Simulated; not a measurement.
# (CdS)3(BeTe)1 [001] superlattice, started as zinc blende: phonon inputs changed, part 2 of 2

Aim: a phonon run on (CdS)3(BeTe)1 [001] superlattice, started as zinc blende at the usual settings, then tests of other inputs against it.

DFT LDA, scalar-relativistic, plane waves, PAW.

So far: The structure; Modes at Γ.

The structure was built from a prototype and need not be the compound's stable phase.

In doubt: the program warns that the response may not be converged on this k-mesh (step 2), which bears on the force constants and all frequencies.

### 2. Modes at Γ (continued)

Without the LO-TO term. Patterns of degenerate modes are one choice out of their space. The modes at Γ (shares of kinetic energy by element, %):

```csv
mode,frequency (cm⁻¹),symmetry,Be %,Cd %,S %,Te %
1,0.0,acoustic,2,59,17,22
2,0.0,acoustic,2,59,17,22
3,0.0,acoustic,2,59,17,22
4,43.0,B1,0,70,8,22
5,43.7,B2,1,69,13,16
6,48.3,B2,0,83,14,3
7,49.1,B1,0,85,15,1
8,75.6,B2,2,43,3,52
9,100.4,A1,0,64,7,29
10,103.0,B1,22,19,57,2
11,121.7,A1,1,74,14,11
12,158.8,B1,3,34,10,53
13,172.7,A1,1,68,2,30
14,252.3,B1,2,19,80,0
15,254.0,B2,0,19,80,0
16,257.0,A1,3,13,78,6
17,270.4,B1,4,14,82,0
18,271.0,B2,1,14,85,0
19,282.4,A1,2,13,84,0
20,283.9,B2,0,12,87,1
21,300.1,B1,68,0,32,0
22,307.3,A1,0,8,92,0
23,458.5,B2,93,0,2,5
24,487.0,A1,92,0,7,1
```

Displacements in mode 4 (43.0 cm⁻¹), the largest set to 1:
```
Be1 -0.19  0.19  0.00
Cd2 -1.00  1.00  0.00
Cd3  0.99 -0.99  0.00
Cd4  0.57 -0.57  0.00
S5   0.79 -0.79  0.00
S6   0.52 -0.52  0.00
S7  -0.07  0.07  0.00
Te8 -0.79  0.79  0.00
```

Displacements in mode 23 (458.5 cm⁻¹), the largest set to 1:
```
Be1  1.00  1.00  0.00
Cd2  0.00  0.00  0.00
Cd3  0.00  0.00  0.00
Cd4  0.01  0.01  0.00
S5   0.01  0.01  0.00
S6   0.00  0.00  0.00
S7  -0.07 -0.07  0.00
Te8 -0.06 -0.06  0.00
```

Before it was imposed, the acoustic sum rule was missed by 7.1e-5 eV/Å² and the charge sum rule by 0.019 e. Small misses are needed for a sound result but don't prove that mesh and cutoff are converged. The lowest optical mode is real, 43.0 cm⁻¹.

The log warns of the k mesh: “the force constants stand on the 8×8×4 k-mesh, whose period is 9.01 times the interband length at k = (0.0000, 0.0000, 0.0000), direct gap 0.531 eV, under 14: take them and everything formed from them as unconverged”.

### 3. Test: a typed displacement of 0.3 Å

The change under test: a typed displacement of 0.3 Å. A short step drowns in force noise and a long one picks up anharmonic terms. Against the base run the input also has finite displacements, to which this key belongs, in place of linear response, in the unit cell, no field response, no Raman tensors and a cap on SCF iterations.

Input file input.yaml:

```yaml
crystal:
  lattice:
    - [2.8497923331, 2.8497923331, 0.0]
    - [-2.7891129016, 2.7891129016, 0.0]
    - [0.0, 0.0, 11.6284694852]
  atoms:
    - { symbol: Be, position: [0.5, 0.5, 0.7276941699] }
    - { symbol: Cd, position: [0.0, 0.0, 0.0035804709] }
    - { symbol: Cd, position: [0.5, 0.5, 0.2590038922] }
    - { symbol: Cd, position: [0.0, 0.0, 0.5140850739] }
    - { symbol: S, position: [0.5, 1.0, 0.1288274428] }
    - { symbol: S, position: [1.0, 0.5, 0.3840259301] }
    - { symbol: S, position: [0.5, 1.0, 0.6411344471] }
    - { symbol: Te, position: [1.0, 0.5, 0.8416485733] }
kpoints:
  mp_grid: { grid: [8, 8, 4] }
hamiltonian:
  xc: lda
scf:
  occupations: { method: fixed }
  max_iter: 50
output:
  eigenvalues: true
phonons:
  method: fd
  supercell: [1, 1, 1]
  amplitude: 0.3
```

The run is started by

```sh
dft run input.yaml --threads 8 --pin off --max-ram 14336MiB --backend cpu --events-out ev --progress --plain --runs-dir out
```

Numbers of over 12 decimals in the logs are rounded to 6 here.

Log:

```text
[...]
Crystal: 8 atoms, lattice volume = 184.855 Å³
Basis set: ecut = 420 eV, 3635 PW (Γ)
Bands: 58, of which v1, the nominal top of the filled ones, is band 48 counted from 1 (47 counted from 0)
Symmetry: 4 space group operations
k-points: 75 of 256 (time reversal used)
[...]
SCF iter   1: F=—  HF=-33882.086793 eV  |F-HF|=—  |Δ(HF+E_count)|=         —  Δρ=7.83e-3  dr2=1.18e-1  ethr=1.77e-3  ⟨swp⟩=5.5  Hψ=14699  notcnv=0  defer=573
[...]
SCF iter   9: F=-33882.049409 eV  HF=-33882.049409 eV  |F-HF|=4.00e-10  |Δ(HF+E_count)|=  1.67e-10  Δρ=7.08e-7  dr2=8.17e-10  ethr=1.04e-12  ⟨swp⟩=14.0  Hψ=23524  notcnv=0
SCF 1 converged in 9 iterations: F = -33882.049409 eV  dr2 = 8.17e-10
[...]
WARN: the harmonic batch is taken at displacements of 0.0375 Å and a dr2 threshold of 1.0e-9 eV from here on, in place of the typed 0.3 Å and 1.0e-9 eV, a step that its levels, its solves or its constants may not bear out (scf.occupations.method, Limitations)
SCF iter   1: F=—  HF=-33882.086793 eV  |F-HF|=—  |Δ(HF+E_count)|=         —  Δρ=7.83e-3  dr2=1.18e-1  ethr=1.77e-3  ⟨swp⟩=5.5  Hψ=14699  notcnv=0  defer=573
[...]
SCF iter   9: F=-33882.049409 eV  HF=-33882.049409 eV  |F-HF|=4.00e-10  |Δ(HF+E_count)|=  1.67e-10  Δρ=7.08e-7  dr2=8.17e-10  ethr=1.04e-12  ⟨swp⟩=14.0  Hψ=23524  notcnv=0
SCF 2 converged in 9 iterations: F = -33882.049409 eV  dr2 = 8.17e-10
Symmetry: 1 space group operations
k-points: 132 of 256 (time reversal used)
[...]
iter 1 solved again at ethr=1.48e-6 eV; its pass at ethr=3.10e-3 eV (dr2=1.43e-3 eV) is discarded
[...]
SCF iter   9: F=-33882.044953 eV  HF=-33882.044953 eV  |F-HF|=0.00e0  |Δ(HF+E_count)|=  7.28e-12  Δρ=5.50e-8  dr2=8.82e-12  ethr=1.00e-12  ⟨swp⟩=4.4  Hψ=24956  notcnv=0
SCF 3 converged in 9 iterations: F = -33882.044953 eV  dr2 = 8.82e-12
[...]
SCF iter   9: F=-33882.044935 eV  HF=-33882.044935 eV  |F-HF|=1.46e-11  |Δ(HF+E_count)|=  2.18e-11  Δρ=6.39e-8  dr2=1.25e-11  ethr=1.00e-12  ⟨swp⟩=4.5  Hψ=24952  notcnv=0
SCF 4 converged in 9 iterations: F = -33882.044935 eV  dr2 = 1.25e-11
[...]
SCF iter   9: F=-33882.044885 eV  HF=-33882.044885 eV  |F-HF|=7.28e-12  |Δ(HF+E_count)|=  7.28e-12  Δρ=5.37e-8  dr2=9.67e-12  ethr=1.00e-12  ⟨swp⟩=4.1  Hψ=24684  notcnv=0
SCF 5 converged in 9 iterations: F = -33882.044885 eV  dr2 = 9.67e-12
[...]
SCF iter   9: F=-33882.044900 eV  HF=-33882.044900 eV  |F-HF|=0.00e0  |Δ(HF+E_count)|=  7.28e-12  Δρ=5.56e-8  dr2=1.03e-11  ethr=1.00e-12  ⟨swp⟩=4.2  Hψ=24977  notcnv=0
SCF 6 converged in 9 iterations: F = -33882.044900 eV  dr2 = 1.03e-11
[...]
SCF iter   8: F=-33882.043977 eV  HF=-33882.043977 eV  |F-HF|=2.18e-11  |Δ(HF+E_count)|=  1.09e-10  Δρ=1.46e-7  dr2=6.08e-11  ethr=1.00e-12  ⟨swp⟩=5.1  Hψ=26499  notcnv=0
SCF 7 converged in 8 iterations: F = -33882.043977 eV  dr2 = 6.08e-11
[...]
SCF iter   8: F=-33882.043970 eV  HF=-33882.043970 eV  |F-HF|=2.91e-11  |Δ(HF+E_count)|=  1.16e-10  Δρ=1.44e-7  dr2=6.06e-11  ethr=1.00e-12  ⟨swp⟩=5.1  Hψ=26512  notcnv=0
SCF 8 converged in 8 iterations: F = -33882.043970 eV  dr2 = 6.06e-11
[...]
SCF iter   8: F=-33882.043898 eV  HF=-33882.043898 eV  |F-HF|=5.82e-11  |Δ(HF+E_count)|=  7.28e-11  Δρ=1.69e-7  dr2=7.37e-11  ethr=1.00e-12  ⟨swp⟩=5.2  Hψ=26560  notcnv=0
SCF 9 converged in 8 iterations: F = -33882.043898 eV  dr2 = 7.37e-11
[...]
SCF iter   8: F=-33882.043905 eV  HF=-33882.043905 eV  |F-HF|=7.28e-12  |Δ(HF+E_count)|=  1.46e-11  Δρ=1.83e-7  dr2=6.83e-11  ethr=1.00e-12  ⟨swp⟩=5.1  Hψ=27444  notcnv=0
SCF 10 converged in 8 iterations: F = -33882.043905 eV  dr2 = 6.83e-11
[...]
SCF iter   8: F=-33882.044054 eV  HF=-33882.044054 eV  |F-HF|=2.91e-11  |Δ(HF+E_count)|=  1.09e-10  Δρ=1.52e-7  dr2=7.15e-11  ethr=1.00e-12  ⟨swp⟩=5.1  Hψ=26533  notcnv=0
SCF 11 converged in 8 iterations: F = -33882.044054 eV  dr2 = 7.15e-11
[...]
SCF iter   8: F=-33882.044030 eV  HF=-33882.044030 eV  |F-HF|=2.18e-11  |Δ(HF+E_count)|=  1.09e-10  Δρ=1.51e-7  dr2=5.93e-11  ethr=1.00e-12  ⟨swp⟩=5.0  Hψ=26519  notcnv=0
SCF 12 converged in 8 iterations: F = -33882.044030 eV  dr2 = 5.93e-11
[...]
SCF iter   8: F=-33882.044710 eV  HF=-33882.044710 eV  |F-HF|=1.46e-11  |Δ(HF+E_count)|=  5.09e-11  Δρ=1.27e-7  dr2=4.29e-11  ethr=1.00e-12  ⟨swp⟩=5.0  Hψ=26498  notcnv=0
SCF 13 converged in 8 iterations: F = -33882.044710 eV  dr2 = 4.29e-11
[...]
SCF iter   8: F=-33882.044631 eV  HF=-33882.044631 eV  |F-HF|=2.18e-11  |Δ(HF+E_count)|=  6.55e-11  Δρ=1.20e-7  dr2=4.06e-11  ethr=1.00e-12  ⟨swp⟩=5.0  Hψ=26433  notcnv=0
SCF 14 converged in 8 iterations: F = -33882.044631 eV  dr2 = 4.06e-11
[...]
SCF iter   9: F=-33882.044857 eV  HF=-33882.044857 eV  |F-HF|=7.28e-12  |Δ(HF+E_count)|=  7.28e-12  Δρ=6.17e-8  dr2=1.10e-11  ethr=1.00e-12  ⟨swp⟩=4.1  Hψ=24974  notcnv=0
SCF 15 converged in 9 iterations: F = -33882.044857 eV  dr2 = 1.10e-11
[...]
SCF iter   9: F=-33882.044863 eV  HF=-33882.044863 eV  |F-HF|=7.28e-12  |Δ(HF+E_count)|=    0.00e0  Δρ=6.20e-8  dr2=1.13e-11  ethr=1.00e-12  ⟨swp⟩=4.3  Hψ=25080  notcnv=0
SCF 16 converged in 9 iterations: F = -33882.044863 eV  dr2 = 1.13e-11
[...]
SCF iter   9: F=-33882.045578 eV  HF=-33882.045578 eV  |F-HF|=1.46e-11  |Δ(HF+E_count)|=    0.00e0  Δρ=5.40e-8  dr2=8.30e-12  ethr=1.00e-12  ⟨swp⟩=4.1  Hψ=24715  notcnv=0
SCF 17 converged in 9 iterations: F = -33882.045578 eV  dr2 = 8.30e-12
[...]
SCF iter   8: F=-33882.045683 eV  HF=-33882.045683 eV  |F-HF|=3.64e-11  |Δ(HF+E_count)|=  8.00e-11  Δρ=1.88e-7  dr2=9.18e-11  ethr=1.00e-12  ⟨swp⟩=5.1  Hψ=26559  notcnv=0
SCF 18 converged in 8 iterations: F = -33882.045683 eV  dr2 = 9.18e-11
the harmonic batch is solved at displacements of 0.01875 Å and a dr2 threshold of 1.0e-9 eV too, to whose constants those of 0.0375 Å and 1.0e-9 eV are held (scf.occupations.method, Limitations)
SCF iter   1: F=—  HF=-33882.086793 eV  |F-HF|=—  |Δ(HF+E_count)|=         —  Δρ=7.83e-3  dr2=1.18e-1  ethr=1.77e-3  ⟨swp⟩=5.5  Hψ=14699  notcnv=0  defer=573
[...]
SCF iter   9: F=-33882.049409 eV  HF=-33882.049409 eV  |F-HF|=4.00e-10  |Δ(HF+E_count)|=  1.67e-10  Δρ=7.08e-7  dr2=8.17e-10  ethr=1.04e-12  ⟨swp⟩=14.0  Hψ=23524  notcnv=0
SCF 19 converged in 9 iterations: F = -33882.049409 eV  dr2 = 8.17e-10
[...]
SCF iter   8: F=-33882.048302 eV  HF=-33882.048302 eV  |F-HF|=0.00e0  |Δ(HF+E_count)|=  5.82e-11  Δρ=1.12e-7  dr2=3.11e-11  ethr=1.00e-12  ⟨swp⟩=5.0  Hψ=26298  notcnv=0
SCF 20 converged in 8 iterations: F = -33882.048302 eV  dr2 = 3.11e-11
[...]
SCF iter   8: F=-33882.048285 eV  HF=-33882.048285 eV  |F-HF|=7.28e-12  |Δ(HF+E_count)|=  5.09e-11  Δρ=1.22e-7  dr2=3.62e-11  ethr=1.00e-12  ⟨swp⟩=5.1  Hψ=26357  notcnv=0
SCF 21 converged in 8 iterations: F = -33882.048285 eV  dr2 = 3.62e-11
[...]
SCF iter   8: F=-33882.048276 eV  HF=-33882.048276 eV  |F-HF|=7.28e-12  |Δ(HF+E_count)|=  1.46e-11  Δρ=1.04e-7  dr2=2.92e-11  ethr=1.00e-12  ⟨swp⟩=5.0  Hψ=25957  notcnv=0
SCF 22 converged in 8 iterations: F = -33882.048276 eV  dr2 = 2.92e-11
[...]
SCF iter   8: F=-33882.048285 eV  HF=-33882.048285 eV  |F-HF|=0.00e0  |Δ(HF+E_count)|=  1.46e-11  Δρ=1.04e-7  dr2=2.89e-11  ethr=1.00e-12  ⟨swp⟩=5.0  Hψ=26121  notcnv=0
SCF 23 converged in 8 iterations: F = -33882.048285 eV  dr2 = 2.89e-11
[...]
SCF iter   8: F=-33882.048053 eV  HF=-33882.048053 eV  |F-HF|=7.28e-12  |Δ(HF+E_count)|=  2.91e-11  Δρ=6.80e-8  dr2=1.30e-11  ethr=1.00e-12  ⟨swp⟩=4.4  Hψ=24068  notcnv=0
SCF 24 converged in 8 iterations: F = -33882.048053 eV  dr2 = 1.30e-11
[...]
SCF iter   8: F=-33882.048049 eV  HF=-33882.048049 eV  |F-HF|=7.28e-12  |Δ(HF+E_count)|=  3.64e-11  Δρ=6.47e-8  dr2=1.28e-11  ethr=1.00e-12  ⟨swp⟩=4.4  Hψ=23911  notcnv=0
SCF 25 converged in 8 iterations: F = -33882.048049 eV  dr2 = 1.28e-11
[...]
SCF iter   8: F=-33882.048032 eV  HF=-33882.048032 eV  |F-HF|=7.28e-12  |Δ(HF+E_count)|=  1.46e-11  Δρ=8.36e-8  dr2=1.79e-11  ethr=1.00e-12  ⟨swp⟩=4.9  Hψ=25408  notcnv=0
SCF 26 converged in 8 iterations: F = -33882.048032 eV  dr2 = 1.79e-11
[...]
SCF iter   8: F=-33882.048033 eV  HF=-33882.048033 eV  |F-HF|=0.00e0  |Δ(HF+E_count)|=    0.00e0  Δρ=8.98e-8  dr2=1.74e-11  ethr=1.00e-12  ⟨swp⟩=4.7  Hψ=25060  notcnv=0
SCF 27 converged in 8 iterations: F = -33882.048033 eV  dr2 = 1.74e-11
[...]
SCF iter   8: F=-33882.048075 eV  HF=-33882.048075 eV  |F-HF|=7.28e-12  |Δ(HF+E_count)|=  2.91e-11  Δρ=6.55e-8  dr2=1.32e-11  ethr=1.00e-12  ⟨swp⟩=4.5  Hψ=25045  notcnv=0
SCF 28 converged in 8 iterations: F = -33882.048075 eV  dr2 = 1.32e-11
[...]
SCF iter   8: F=-33882.048061 eV  HF=-33882.048061 eV  |F-HF|=7.28e-12  |Δ(HF+E_count)|=  3.64e-11  Δρ=7.02e-8  dr2=1.26e-11  ethr=1.00e-12  ⟨swp⟩=4.4  Hψ=24925  notcnv=0
SCF 29 converged in 8 iterations: F = -33882.048061 eV  dr2 = 1.26e-11
[...]
SCF iter   7: F=-33882.048227 eV  HF=-33882.048227 eV  |F-HF|=1.46e-11  |Δ(HF+E_count)|=  7.28e-12  Δρ=1.87e-7  dr2=9.97e-11  ethr=1.00e-12  ⟨swp⟩=3.1  Hψ=29983  notcnv=0
SCF 30 converged in 7 iterations: F = -33882.048227 eV  dr2 = 9.97e-11
[...]
SCF iter   7: F=-33882.048223 eV  HF=-33882.048223 eV  |F-HF|=2.18e-11  |Δ(HF+E_count)|=  4.37e-11  Δρ=1.81e-7  dr2=9.13e-11  ethr=1.00e-12  ⟨swp⟩=3.5  Hψ=30037  notcnv=0
SCF 31 converged in 7 iterations: F = -33882.048223 eV  dr2 = 9.13e-11
[...]
SCF iter   8: F=-33882.048271 eV  HF=-33882.048271 eV  |F-HF|=0.00e0  |Δ(HF+E_count)|=  3.64e-11  Δρ=1.24e-7  dr2=3.51e-11  ethr=1.00e-12  ⟨swp⟩=5.0  Hψ=25964  notcnv=0
SCF 32 converged in 8 iterations: F = -33882.048271 eV  dr2 = 3.51e-11
[...]
SCF iter   8: F=-33882.048274 eV  HF=-33882.048274 eV  |F-HF|=7.28e-12  |Δ(HF+E_count)|=  4.37e-11  Δρ=1.23e-7  dr2=3.58e-11  ethr=1.00e-12  ⟨swp⟩=5.0  Hψ=26416  notcnv=0
SCF 33 converged in 8 iterations: F = -33882.048274 eV  dr2 = 3.58e-11
[...]
SCF iter   8: F=-33882.048451 eV  HF=-33882.048451 eV  |F-HF|=1.46e-11  |Δ(HF+E_count)|=  2.91e-11  Δρ=1.05e-7  dr2=2.72e-11  ethr=1.00e-12  ⟨swp⟩=5.1  Hψ=25890  notcnv=0
SCF 34 converged in 8 iterations: F = -33882.048451 eV  dr2 = 2.72e-11
[...]
SCF iter   8: F=-33882.048479 eV  HF=-33882.048479 eV  |F-HF|=7.28e-12  |Δ(HF+E_count)|=  1.46e-11  Δρ=9.67e-8  dr2=2.47e-11  ethr=1.00e-12  ⟨swp⟩=5.0  Hψ=25797  notcnv=0
SCF 35 converged in 8 iterations: F = -33882.048479 eV  dr2 = 2.47e-11
the harmonic batch is taken at displacements of 0.01875 Å and a dr2 threshold of 1.0e-9 eV from here on, in place of 0.0375 Å and 1.0e-9 eV, a step that its levels, its solves or its constants may not bear out (scf.occupations.method, Limitations); of what is allowed (1 % of a squared frequency or a pattern's product, and what the solves leave) the two part by 0.52
SCF converged after 9 iterations
Free energy (F): -33882.049409 eV
[...]
Internal energy: -33882.049409 eV  (E = F + TS)
E sigma→0 (E₀):  -33882.049409 eV
Fermi energy:    8.165956 eV
[...]
--- Forces (eV/Å), atoms counted from 1 ---
  atom   1  Be     0.00000000     0.00000000    -0.00089552
  atom   2  Cd     0.00000000     0.00000000     0.00094156
  atom   3  Cd     0.00000000     0.00000000    -0.00011612
  atom   4  Cd     0.00000000     0.00000000    -0.00041444
  atom   5  S      0.00000000     0.00000000     0.00066102
  atom   6  S      0.00000000    -0.00000000     0.00023620
  atom   7  S     -0.00000000    -0.00000000    -0.00035348
  atom   8  Te     0.00000000     0.00000000    -0.00001872
  max |Σ_I F_I| component: 4.05e-5 eV/Å
--- Band table (eV; the first three rows and the last of 75) ---
  k-point 0: bands = [... 44 lower, 6.6732, 7.0864, 7.5229, 8.1323, 8.6631, 10.1208, 10.7659, 11.0025, ... 6 higher]
  k-point 1: bands = [... 44 lower, 6.7317, 6.7615, 7.4347, 8.1001, 8.9740, 10.0848, 10.6449, 10.9906, ... 6 higher]
  k-point 2: bands = [... 44 lower, 6.7479, 6.7883, 7.3133, 8.0663, 9.3329, 9.9633, 10.5226, 10.9638, ... 6 higher]
  k-point 74: bands = [... 44 lower, 4.8988, 4.9262, 5.3408, 5.4119, 10.7551, 11.0618, 11.0733, 11.2647, ... 6 higher]
--- Phonons: 16 displaced members + reference (amplitude 0.01875 Å, Σ member SCF iterations 126) ---
  symmetry images taken by strict's conditions (phonons.symmetry_images: auto; settled by no image being taken that strict refuses)
  ASR residual: 4.859e-4 → 0.000e0 eV/Å²; symmetrization residual: 1.800e-4 eV/Å²
  largest component of a force at the reference: 9.4e-4 eV/Å
[...]
density of states and harmonic sums: on the 15×16×6 q-mesh, interpolated from the force constants of a 1×1×1 supercell (no non-analytic term)
  largest difference from the sums on the solved wave vectors: F 3.69e-1 eV, S 6.28e-4 and C_V 2.58e-4 eV/K
  zero-point energy: 0.291359 eV/cell   skipped modes (ω ≤ 0): 3   left out of the sums: 8.68e-5 of the cell's modes: C_V's classical limit lies that fraction below 3 k_B per atom; for a crystal, a wire or a layer, F and S can be off by more, and a phonons.interpolated_qmesh denser along its periods is the remedy for the sampling
```

Elapsed: 4.3 min, on 8 threads of Intel Xeon 6975P-C (Granite Rapids), shared host; peak memory 1.4 GiB; 33 min of CPU time.

This step gave:

| Property | Result |
| --- | --- |
| sum-rule residual before enforcement | 4.86e-4 eV/Å² |
| highest optical mode at the zone centre (no LO-TO term) | 487.1 cm⁻¹ |
| lowest optical zone-centre mode | 43 cm⁻¹ |

Without the LO-TO term. Patterns of degenerate modes are one choice out of their space. Modes at Γ, with each element's share of the kinetic energy:

```csv
mode,frequency (cm⁻¹),symmetry,Be %,Cd %,S %,Te %
1,0.0,acoustic,2,59,17,22
2,0.0,acoustic,2,59,17,22
3,0.0,acoustic,2,59,17,22
4,43.0,B1,0,70,8,22
5,43.7,B2,1,69,13,16
6,48.3,B2,0,83,14,3
7,49.0,B1,0,85,15,1
8,75.6,B2,2,43,3,52
9,100.4,A1,0,64,7,29
10,102.9,B1,22,19,57,2
11,121.8,A1,1,74,14,11
12,158.9,B1,3,34,10,53
13,172.7,A1,1,68,2,30
14,252.4,B1,1,19,80,0
15,254.0,B2,0,19,80,0
16,257.1,A1,3,13,78,6
17,270.5,B1,4,14,82,0
18,271.0,B2,1,14,85,0
19,282.5,A1,2,13,84,0
20,284.0,B2,0,12,87,1
21,300.2,B1,68,0,32,0
22,307.4,A1,0,8,92,0
23,458.6,B2,93,0,2,5
24,487.1,A1,92,0,7,1
```

With finite displacements and a typed displacement of 0.3 Å in place of linear response, the modes at Γ move by up to 0.1 cm⁻¹. The program judged the typed step too long and went on with 0.01875 Å, as its log says.

### 4. Summary of results

```
highest optical mode at the zone centre (no LO-TO term), base                          : 487 cm⁻¹
lowest optical zone-centre mode, base                                                  : 43.0 cm⁻¹
highest optical mode at the zone centre (no LO-TO term), a typed displacement of 0.3 Å : 487 cm⁻¹
lowest optical zone-centre mode, a typed displacement of 0.3 Å                         : 43.0 cm⁻¹
```

What this shows: With finite displacements and a typed displacement of 0.3 Å in place of linear response, the modes at Γ move by up to 0.1 cm⁻¹. The program judged the typed step too long and went on with 0.01875 Å, as its log says. With the field response the log warns that the k mesh is coarse for the force constants too, so the frequencies may not be converged. Spin-orbit coupling is left out, which can matter for the heavy elements here. The starting cell was built on a prototype and not taken from a measurement, so the phase need not exist. These are harmonic frequencies at zero temperature: anharmonic shifts, linewidths and thermal expansion are left out.

[Logs are printed without paths, hosts, clocks, repeated set-up lines and the standing remarks that a program may print on its own settings, such as how far it seeks lower states.]

[Hosts, paths, dates, database ids (printed as entryN), source tags and the programs' standing remarks are cut or masked in the printed files.]
